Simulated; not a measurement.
# Si on Ca(100): change of the work function, part 2 of 2

How does Si on the top site change the work function of Ca(100) as the layer fills?

Plane-wave DFT, PBEsol, built-in PAW.

So far, work function, upper face (eV): step 2 (the clean slab) 2.78; step 3 (37 atoms, coverage 0.111 ML, cell 3x3) 3.01; step 4 (17 atoms, coverage 0.25 ML, cell 2x2) 3.78.

## (5) The covered slab, k-mesh 4×4×1, coverage 0.5 ML

System of this step: Si/Ca(100). The cell holds 18 atoms: 16 Ca and 2 Si. Its edges and angles: a = 7.891 Å, b = 7.891 Å, c = 29.008 Å, α = 90.0°, β = 90.0°, γ = 90.0°. Vacuum lies along c.

Contents of input.yaml:

```yaml
crystal:
  lattice:
    - [7.891311678, 0.0, 0.0]
    - [0.0, 7.891311678, 0.0]
    - [0.0, 0.0, 29.0078098156]
  atoms:
    - { symbol: Ca, position: [0.25, 0.25, 0.310261273] }
    - { symbol: Ca, position: [0.0, 0.0, 0.4064422676] }
    - { symbol: Ca, position: [0.25, 0.25, 0.4967769983] }
    - { symbol: Ca, position: [0.0, 0.0, 0.5858529108] }
    - { symbol: Ca, position: [0.25, 0.75, 0.310261273] }
    - { symbol: Ca, position: [0.0, 0.5, 0.4064422676] }
    - { symbol: Ca, position: [0.25, 0.75, 0.4967769983] }
    - { symbol: Ca, position: [0.0, 0.5, 0.5858529108] }
    - { symbol: Ca, position: [0.75, 0.25, 0.310261273] }
    - { symbol: Ca, position: [0.5, 0.0, 0.4064422676] }
    - { symbol: Ca, position: [0.75, 0.25, 0.4967769983] }
    - { symbol: Ca, position: [0.5, 0.0, 0.5858529108] }
    - { symbol: Ca, position: [0.75, 0.75, 0.310261273] }
    - { symbol: Ca, position: [0.5, 0.5, 0.4064422676] }
    - { symbol: Ca, position: [0.75, 0.75, 0.4967769983] }
    - { symbol: Ca, position: [0.5, 0.5, 0.5858529108] }
    - { symbol: Si, position: [0.0, 0.0, 0.689738727] }
    - { symbol: Si, position: [0.5, 0.5, 0.689738727] }
kpoints:
  mp_grid: { grid: [4, 4, 1] }
hamiltonian:
  xc: pbesol
scf:
  occupations: { method: fermi_dirac, width: 0.1 }
  convergence: { dr2_threshold: 1.0e-08 }
efield:
  axis: 3
  dipole_correction: true
  ramp_position: 0.97
  ramp_width: 0.06
relax:
  f_tol: 0.02
  max_steps: 60
  constraints: [{ sites: [0, 1, 4, 5, 8, 9, 12, 13] }]
output:
  bader: true
  dos: { projected: true, e_range: [-8, 4] }
  write_potential: true
  write_density: true
  volumetric_format: npy
```

On the command line:

```bash
dft run input.yaml --threads 4 --pin off --max-ram 12288MiB --backend cpu --events-out ev --progress --plain --runs-dir out
```

Elapsed: 8.2 min, on 4 threads of Arm Neoverse V1, shared host; peak memory 4.3 GiB; 32 min of CPU time.

Step by step:

| step | energy less that of the first step (eV) | largest force component (eV/Å) |
| --- | --- | --- |
| 1 | 0.0000 | 0.6607 |
| 2 | -0.3797 | 0.6025 |
| 3 | -0.7363 | 0.5154 |
| 4 | -1.0152 | 0.4317 |
| 5 | -1.2380 | 0.3555 |
| 6 | -1.3928 | 0.2536 |
| 7 | -1.4851 | 0.1554 |
| 8 | -1.5315 | 0.0819 |
| 9 | -1.5628 | 0.0489 |
| 10 | -1.5796 | 0.0485 |
| 11 | -1.5875 | 0.0497 |
| 12 | -1.5907 | 0.0047 |

Forces are held to the 16 operations that the run works with; a distortion that breaks them can't arise in this run.

The atoms that moved most (Å):

| atom | dx | dy | dz | length |
| --- | --- | --- | --- | --- |
| Ca8 | 0.000 | 0.000 | 1.978 | 1.978 |
| Ca12 | 0.000 | 0.000 | 1.978 | 1.978 |
| Si18 | 0.000 | 0.000 | -0.318 | 0.318 |
| Si17 | 0.000 | 0.000 | -0.318 | 0.318 |
| Ca16 | 0.000 | 0.000 | -0.011 | 0.011 |
| Ca4 | 0.000 | 0.000 | -0.011 | 0.011 |
| Ca11 | 0.000 | 0.000 | 0.009 | 0.009 |
| Ca15 | 0.000 | 0.000 | 0.009 | 0.009 |

The relaxed structure:

```
Ca Si
1.0
     7.89131    0.00000    0.00000
     0.00000    7.89131    0.00000
     0.00000    0.00000   29.00781
Ca Si
16 2
Direct
  0.25000 0.25000 0.31026
  0.00000 0.00000 0.40644
  0.25000 0.25000 0.49709
  0.00000 0.00000 0.58548
  0.25000 0.75000 0.31026
  0.00000 0.50000 0.40644
  0.25000 0.75000 0.49709
  0.00000 0.50000 0.65405
  0.75000 0.25000 0.31026
  0.50000 0.00000 0.40644
  0.75000 0.25000 0.49709
  0.50000 0.00000 0.65405
  0.75000 0.75000 0.31026
  0.50000 0.50000 0.40644
  0.75000 0.75000 0.49709
  0.50000 0.50000 0.58548
  0.00000 0.00000 0.67879
  0.50000 0.50000 0.67879
```

The density of states has structure finer than the step of the table below, so its rows give means over 0.25 eV, whole bins alone (the curve runs from -8 to 1.65 eV). Peaks (eV: height): -6.110: 39.5, 0.330: 63.6, 0.570: 58.4, 0.660: 69.7, 0.900: 59.5, 1.080: 64.6, 1.380: 61.4.

Table of density of states by energy, zero at the Fermi level; means over each step:

| energy (eV) | density of states (states/eV a cell) |
| --- | --- |
| -6.50 | 0 |
| -6.25 | 6.08 |
| -6.00 | 9.66 |
| -5.75 | 0 |
| -5.50 | 0 |
| -5.25 | 0 |
| -5.00 | 0 |
| -4.75 | 0 |
| -4.50 | 0 |
| -4.25 | 0 |
| -4.00 | 0 |
| -3.75 | 0.240 |
| -3.50 | 2.39 |
| -3.25 | 2.31 |
| -3.00 | 3.14 |
| -2.75 | 6.16 |
| -2.50 | 1.73 |
| -2.25 | 8.30 |
| -2.00 | 4.42 |
| -1.75 | 6.56 |
| -1.50 | 12.8 |
| -1.25 | 13.2 |
| -1.00 | 14.5 |
| -0.75 | 18.6 |
| -0.50 | 13.5 |
| -0.25 | 24.7 |
| 0.00 | 23.8 |
| 0.25 | 28.4 |
| 0.50 | 30.4 |
| 0.75 | 41.6 |
| 1.00 | 34.0 |
| 1.25 | 21.4 |
| 1.50 | 31.0 |

The relaxation took 12 steps and lowered the energy by 1.6 eV; the largest force on the free atoms ends at 0.0047 eV/Å.

The covered face has 4.12 eV, +1.33 eV against the clean one; the bare back face has moved by +0.01 eV, a measure of how thin the slab is.

## (6) The covered slab, k-mesh 8×8×1, coverage 1 ML

System of this step: Si/Ca(100). The cell holds 5 atoms: 4 Ca and 1 Si. Its edges and angles: a = 3.946 Å, b = 3.946 Å, c = 29.008 Å, α = 90.0°, β = 90.0°, γ = 90.0°. Vacuum lies along c.

input.yaml, the sections that differ from step 5:

```yaml
crystal:
  lattice:
    - [3.945655839, 0.0, 0.0]
    - [0.0, 3.945655839, 0.0]
    - [0.0, 0.0, 29.0078098156]
  atoms:
    - { symbol: Ca, position: [0.5, 0.5, 0.310261273] }
    - { symbol: Ca, position: [0.0, 0.0, 0.4064422676] }
    - { symbol: Ca, position: [0.5, 0.5, 0.4967769983] }
    - { symbol: Ca, position: [0.0, 0.0, 0.5858529108] }
    - { symbol: Si, position: [0.0, 0.0, 0.689738727] }
kpoints:
  mp_grid: { grid: [8, 8, 1] }
relax:
  f_tol: 0.02
  max_steps: 60
  constraints: [{ sites: [0, 1] }]
output:
  bader: true
  write_potential: true
  write_density: true
  volumetric_format: npy
# hamiltonian, scf, efield: as in step 5
```

Elapsed: 29 s, on 4 threads; peak memory 0.73 GiB.

Step by step:

| step | energy less that of the first step (eV) | largest force component (eV/Å) |
| --- | --- | --- |
| 1 | 0.0000 | 0.5151 |
| 2 | -0.0285 | 0.2976 |
| 3 | -0.0428 | 0.0744 |
| 4 | -0.0437 | 0.0127 |

Forces are held to the 8 operations that the run works with; a distortion that breaks them can't arise in this run.

The atoms that moved most (Å):

| atom | dx | dy | dz | length |
| --- | --- | --- | --- | --- |
| Ca4 | 0.000 | 0.000 | 0.222 | 0.222 |
| Si5 | 0.000 | 0.000 | 0.075 | 0.075 |
| Ca3 | 0.000 | 0.000 | 0.040 | 0.040 |

The relaxed structure:

```xyz
5
Lattice="3.9457 0.0000 0.0000 0.0000 3.9457 0.0000 0.0000 0.0000 29.0078" Properties=species:S:1:pos:R:3
Ca    1.9728    1.9728    9.0000
Ca    0.0000    0.0000   11.7900
Ca    1.9728    1.9728   14.4504
Ca    0.0000    0.0000   17.2158
Si    0.0000    0.0000   20.0832
```

Running mean over 2.79 Å of the planar mean; the ramp of the sawtooth is left out. Table of electron's electrostatic potential energy less the Fermi level by z:

| z (Å) | electron's electrostatic potential energy less the Fermi level (eV) |
| --- | --- |
| 4 | 2.81 |
| 5 | 2.78 |
| 6 | 2.58 |
| 7 | 1.49 |
| 8 | -1.81 |
| 9 | -2.97 |
| 10 | -2.83 |
| 11 | -2.70 |
| 12 | -2.79 |
| 13 | -3.20 |
| 14 | -2.89 |
| 15 | -2.78 |
| 16 | -2.90 |
| 17 | -2.68 |
| 18 | -1.70 |
| 19 | -0.509 |
| 20 | 0.0760 |
| 21 | 1.07 |
| 22 | 4.10 |
| 23 | 4.98 |
| 24 | 5.05 |
| 25 | 5.06 |

The relaxation took 4 steps and lowered the energy by 0.044 eV; the largest force on the free atoms ends at 0.013 eV/Å.

The covered face has 5.06 eV, +2.28 eV against the clean one; the bare back face has moved by -0.00 eV, a measure of how thin the slab is.

## (7) Work function against coverage

This step: plane-wave DFT, PBEsol, built-in PAW; work function against coverage.

The runs are now put side by side.

Numbers from this step:

- work function of the clean face: 2.784 eV
- largest change of the work function: 2.275 eV

The work function of the covered face by coverage:

| coverage (adsorbates/nm²) | work function of the covered face (eV) |
| --- | --- |
| 0.00 | 2.78 |
| 0.71 | 3.01 |
| 1.61 | 3.78 |
| 3.21 | 4.12 |
| 6.42 | 5.06 |

The dipole per adsorbate comes from the change of the cell's dipole. Coverage, by row:

| coverage (1/nm²) | coverage (ML) | work function (eV) | change (eV) | dipole per adsorbate, positive end outwards (debye) | mean height of the added atoms over the highest substrate atom (Å) |
| --- | --- | --- | --- | --- | --- |
| 0.7136 | 0.1111 | 3.006 | 0.222 | -0.788 | 0.7943 |
| 1.606 | 0.25 | 3.781 | 0.9969 | -1.638 | 1.646 |
| 3.212 | 0.5 | 4.118 | 1.335 | -1.096 | 0.7177 |
| 6.423 | 1 | 5.059 | 2.275 | -0.942 | 2.867 |

## (8) The slab at 0.25 ML, atoms frozen

This step: plane-wave DFT, PBEsol, built-in PAW.

System of this step: Si/Ca(100). The cell holds 17 atoms: 16 Ca and 1 Si. Cell: a = 7.891 Å, b = 7.891 Å, c = 29.008 Å, α = 90.0°, β = 90.0°, γ = 90.0°. Vacuum lies along c.

To see where the charge goes, the covered slab, the bare substrate and the adsorbate layer are each run at the same frozen positions and on the same grid.

Contents of input.yaml:

```yaml
crystal:
  lattice:
    - [7.891311678, 0.0, 0.0]
    - [0.0, 7.891311678, 0.0]
    - [0.0, 0.0, 29.0078098156]
  atoms:
    - { symbol: Ca, position: [0.25, 0.25, 0.310261273] }
    - { symbol: Ca, position: [0.0, 0.0, 0.4064422676] }
    - { symbol: Ca, position: [0.2603531674, 0.2603531674, 0.4970044376] }
    - { symbol: Ca, position: [0.0, 0.0, 0.5661642151] }
    - { symbol: Ca, position: [0.25, 0.75, 0.310261273] }
    - { symbol: Ca, position: [0.0, 0.5, 0.4064422676] }
    - { symbol: Ca, position: [0.2603531674, 0.7396468326, 0.4970044376] }
    - { symbol: Ca, position: [0.0, 0.5, 0.6017404246] }
    - { symbol: Ca, position: [0.75, 0.25, 0.310261273] }
    - { symbol: Ca, position: [0.5, 0.0, 0.4064422676] }
    - { symbol: Ca, position: [0.7396468326, 0.2603531674, 0.4970044376] }
    - { symbol: Ca, position: [0.5, 0.0, 0.6017404246] }
    - { symbol: Ca, position: [0.75, 0.75, 0.310261273] }
    - { symbol: Ca, position: [0.5, 0.5, 0.4064422676] }
    - { symbol: Ca, position: [0.7396468326, 0.7396468326, 0.4970044376] }
    - { symbol: Ca, position: [0.5, 0.5, 0.5891109411] }
    - { symbol: Si, position: [0.0, 0.0, 0.6584735941] }
kpoints:
  mp_grid: { grid: [4, 4, 1] }
hamiltonian:
  xc: pbesol
scf:
  occupations: { method: fermi_dirac, width: 0.1 }
  convergence: { dr2_threshold: 1.0e-08 }
efield:
  axis: 3
  dipole_correction: true
  ramp_position: 0.97
  ramp_width: 0.06
output:
  write_potential: true
  write_density: true
  volumetric_format: npy
```

Wall time 47 s (4 threads); peak memory 3.4 GiB; 3.1 min of CPU time.

Numbers from this step:

```
energy at zero smearing        : -29314.5755 eV
work function, upper face      : 3.781 eV
work function, lower face      : 2.825 eV
dipole along the normal        : -0.3290 e·Å
step between the vacuum levels : 0.9560 eV
```

The work function of the upper face is 3.78 eV.

## (9) The substrate of the 0.25 ML cell alone

System of this step: Si/Ca(100), substrate alone, atoms held. The cell holds 16 atoms: 16 Ca. Its edges and angles: a = 7.891 Å, b = 7.891 Å, c = 29.008 Å, α = 90.0°, β = 90.0°, γ = 90.0°. Vacuum lies along c.

The second part, atoms unmoved.

input.yaml, as its differences from that of step 8:

```diff
@@ -22,3 +22,2 @@
     - { symbol: Ca, position: [0.5, 0.5, 0.5891109411] }
-    - { symbol: Si, position: [0.0, 0.0, 0.6584735941] }
 kpoints:
```

Wall time 58 s (4 threads); peak memory 3.7 GiB.

This step gave:

| Property | Result |
| --- | --- |
| energy at zero smearing | -28695.2842 eV |
| work function, upper face | 2.735 eV |
| work function, lower face | 2.813 eV |
| dipole along the normal | 0.02676 e·Å |
| step between the vacuum levels | -0.07774 eV |

The work function of the upper face is 2.74 eV.

## (10) The adsorbate layer of the 0.25 ML cell alone

System of this step: Si/Ca(100), adsorbate layer alone, atoms held. The cell holds 1 atom: 1 Si. Cell: a = 7.891 Å, b = 7.891 Å, c = 29.008 Å, α = 90.0°, β = 90.0°, γ = 90.0°. Vacuum lies along c.

The third part; a free layer of atoms may carry a moment, so spin is on.

input.yaml, the sections that differ from step 9:

```yaml
crystal:
  lattice:
    - [7.891311678, 0.0, 0.0]
    - [0.0, 7.891311678, 0.0]
    - [0.0, 0.0, 29.0078098156]
  atoms:
    - { symbol: Si, position: [0.0, 0.0, 0.6584735941], spin: 1.0 }
magnetization:
  spin_polarized: true
# kpoints, hamiltonian, scf, efield, output: as in step 9
```

Wall time 12 s (4 threads); peak memory 1.4 GiB.

Numbers from this step:

| Item | Value |
| --- | --- |
| energy at zero smearing | -616.6227 eV |
| total moment | 2.000 μB |
| site moments | 1.984 μB |
| work function, upper face | 4.519 eV |
| dipole along the normal | 2.52e-6 e·Å |

Site moment by atom:

| atom | site moment (μB) |
| --- | --- |
| Si1 | 1.98 |

The free layer carries a moment of 2.0 μB a cell.

## (11) Density difference at 0.25 ML

This step: plane-wave DFT, PBEsol, built-in PAW; density difference on adsorption.

The densities of the parts are taken from that of the whole and averaged over planes; the first moment of what is left gives the step in the potential.

This step gave:

| Quantity | Value |
| --- | --- |
| largest charge moved | -0.003093 e/Å² |
| potential step from the moved charge | 1.034 eV |

The electron density difference oscillates, so the rows of the table below give means over windows of 1 Å about each position, cut where the curve ends. Its maxima inside the range that stand out by 2 % of the span (Å: e/Å³): 12.9: 2.8e-4, 15.7: 2.8e-4, 18.1: 0.00279, 20.2: 5.0e-4. Its minima: 11.7: -1.2e-4, 14.5: -5.2e-4, 16.8: -0.00347, 19.1: -2.3e-4.

Planar mean, whole system less its parts. The electron density difference by z; means over each step:

| z (Å) | electron density difference (e/Å³) |
| --- | --- |
| 3 | 1.7e-7 |
| 4 | 7.7e-7 |
| 5 | 3.0e-6 |
| 6 | 8.7e-6 |
| 7 | 9.3e-6 |
| 8 | -2.3e-5 |
| 9 | 3.4e-6 |
| 10 | 3.3e-5 |
| 11 | -7.6e-5 |
| 12 | 9.3e-6 |
| 13 | 2.3e-4 |
| 14 | -2.7e-4 |
| 15 | -1.2e-4 |
| 16 | -8.3e-4 |
| 17 | -0.00198 |
| 18 | 0.00219 |
| 19 | 2.2e-4 |
| 20 | 3.7e-4 |
| 21 | 1.9e-4 |
| 22 | 2.4e-5 |
| 23 | 2.0e-6 |
| 24 | 8.7e-8 |

Planar mean, whole system less its parts. Table of electrons moved below z by z:

z (Å), electrons moved below z (e/Å²) and a bar from the least value:
```
        3    0.00000 #############################
        4    0.00000 #############################
        5    0.00000 #############################
        6    0.00001 #############################
        7    0.00002 #############################
        8    0.00001 #############################
        9   -0.00001 #############################
       10    0.00003 #############################
       11    0.00000 #############################
       12   -0.00009 ############################
       13    0.00012 ##############################
       14    0.00012 ##############################
       15   -0.00022 ##########################
       16   -0.00018 ###########################
       17   -0.00279 
       18   -0.00180 ##########
       19   -0.00051 #######################
       20   -0.00040 #########################
       21   -0.00007 ############################
       22   -0.00001 #############################
       23    0.00000 #############################
       24    0.00000 #############################
```

## (12) A changed input

This step: plane-wave DFT, PBEsol, built-in PAW.

System of this step: Si/Ca(100). The cell holds 5 atoms: 4 Ca and 1 Si. Its edges and angles: a = 3.946 Å, b = 3.946 Å, c = 29.008 Å, α = 90.0°, β = 90.0°, γ = 90.0°. Vacuum lies along c.

An input spoilt on purpose, to show how the run answers: it repeats the earlier run at 1 ML with scf.mixing to algorithm: anderson, beta: 0.95, ndim: 1, preconditioner: none, and scf.max_iter set to 60.

Contents of input.yaml:

```yaml
crystal:
  lattice:
    - [3.945655839, 0.0, 0.0]
    - [0.0, 3.945655839, 0.0]
    - [0.0, 0.0, 29.0078098156]
  atoms:
    - { symbol: Ca, position: [0.5, 0.5, 0.310261273] }
    - { symbol: Ca, position: [0.0, 0.0, 0.4064422676] }
    - { symbol: Ca, position: [0.5, 0.5, 0.4967769983] }
    - { symbol: Ca, position: [0.0, 0.0, 0.5858529108] }
    - { symbol: Si, position: [0.0, 0.0, 0.689738727] }
kpoints:
  mp_grid: { grid: [8, 8, 1] }
hamiltonian:
  xc: pbesol
scf:
  occupations: { method: fermi_dirac, width: 0.1 }
  convergence: { dr2_threshold: 1.0e-08 }
  mixing: { algorithm: anderson, beta: 0.95, ndim: 1, preconditioner: none }
  max_iter: 60
efield:
  axis: 3
  dipole_correction: true
  ramp_position: 0.97
  ramp_width: 0.06
relax:
  f_tol: 0.02
  max_steps: 60
  constraints: [{ sites: [0, 1] }]
output:
  bader: true
  write_potential: true
  write_density: true
  volumetric_format: npy
```

It took 10 min on 4 threads; peak memory 0.93 GiB.

The run was cut off at its time limit.

The program's message: “Error: SIGTERM received: cancelled by the caller after 10 completed SCF iterations”

The fault put into the input: mixing far too strong.

## (13) The same run with other settings

System of this step: Ca(100). The cell holds 4 atoms: 4 Ca. Its edges and angles: a = 3.946 Å, b = 3.946 Å, c = 26.370 Å, α = 90.0°, β = 90.0°, γ = 90.0°. Vacuum lies along c.

An input spoilt on purpose, to show how the run answers: it repeats the earlier run at 0 ML with efield.amplitude to 1.5, and scf.max_iter set to 100.

Contents of input.yaml:

```yaml
crystal:
  lattice:
    - [3.945655839, 0.0, 0.0]
    - [0.0, 3.945655839, 0.0]
    - [0.0, 0.0, 26.37]
  atoms:
    - { symbol: Ca, position: [0.5, 0.5, 0.3412969283] }
    - { symbol: Ca, position: [0.0, 0.0, 0.4470989761] }
    - { symbol: Ca, position: [0.5, 0.5, 0.5529010239] }
    - { symbol: Ca, position: [0.0, 0.0, 0.6587030717] }
kpoints:
  mp_grid: { grid: [8, 8, 1] }
hamiltonian:
  xc: pbesol
scf:
  occupations: { method: fermi_dirac, width: 0.1 }
  convergence: { dr2_threshold: 1.0e-08 }
  max_iter: 100
efield:
  axis: 3
  dipole_correction: true
  ramp_position: 0.97
  ramp_width: 0.06
  amplitude: 1.5
relax:
  f_tol: 0.02
  max_steps: 60
  constraints: [{ sites: [0, 1] }]
output:
  write_potential: true
  write_density: true
  volumetric_format: npy
```

Run time: 19 s. Hardware: 4 threads; peak memory 0.64 GiB; 74 s of CPU time.

| quantity | this run | earlier run | difference |
| --- | --- | --- | --- |
| dipole along the normal (e·Å) | 1.779 | 0.003012 | 1.8 |

The applied field differs between the two, so the dipoles differ in any case.

In so strong a field the program warns of density in the ramp of the sawtooth; these numbers are not the system's.

## (14) Summary of results

```
work function of the clean face                                                           : 2.78 eV
work function at 0.11 ML                                                                  : 3.01 eV
work function at 0.25 ML                                                                  : 3.78 eV
work function at 0.5 ML                                                                   : 4.12 eV
work function at 1 ML                                                                     : 5.06 eV
dipole per adsorbate at 0.11 ML, positive end outwards                                    : -0.79 D
step of the potential from the moved charge at 0.25 ML, upper less lower side, atoms held : 1.03 eV
```

**Reading.** Si raises the work function of Ca(100) at the lowest coverage, by 0.22 eV: the adsorbate layer has its negative end outwards. The slab has 4 layers, at the tabulated experimental lattice constant, one starting site was run, and quantum-size effects of a slab this thin can reach one or two tenths of an eV.

[Logs are printed without paths, hosts, clocks, repeated set-up lines and the standing remarks that a program may print on its own settings, such as how far it seeks lower states.]

[Hosts, paths, dates, database ids (printed as entryN), source tags and the programs' standing remarks are cut or masked in the printed files.]

[Maps of the electrostatic potential energy from the program leave out the sawtooth potential of an applied field or a dipole correction, so their vacuum need not be flat; planar profiles and work functions include it.]

[The density of states shown here was stored with 400 of the rows of the run's finer table, so its peaks can read low, often by over a quarter, or be missed, and its means over a window can be off by a tenth or more.]
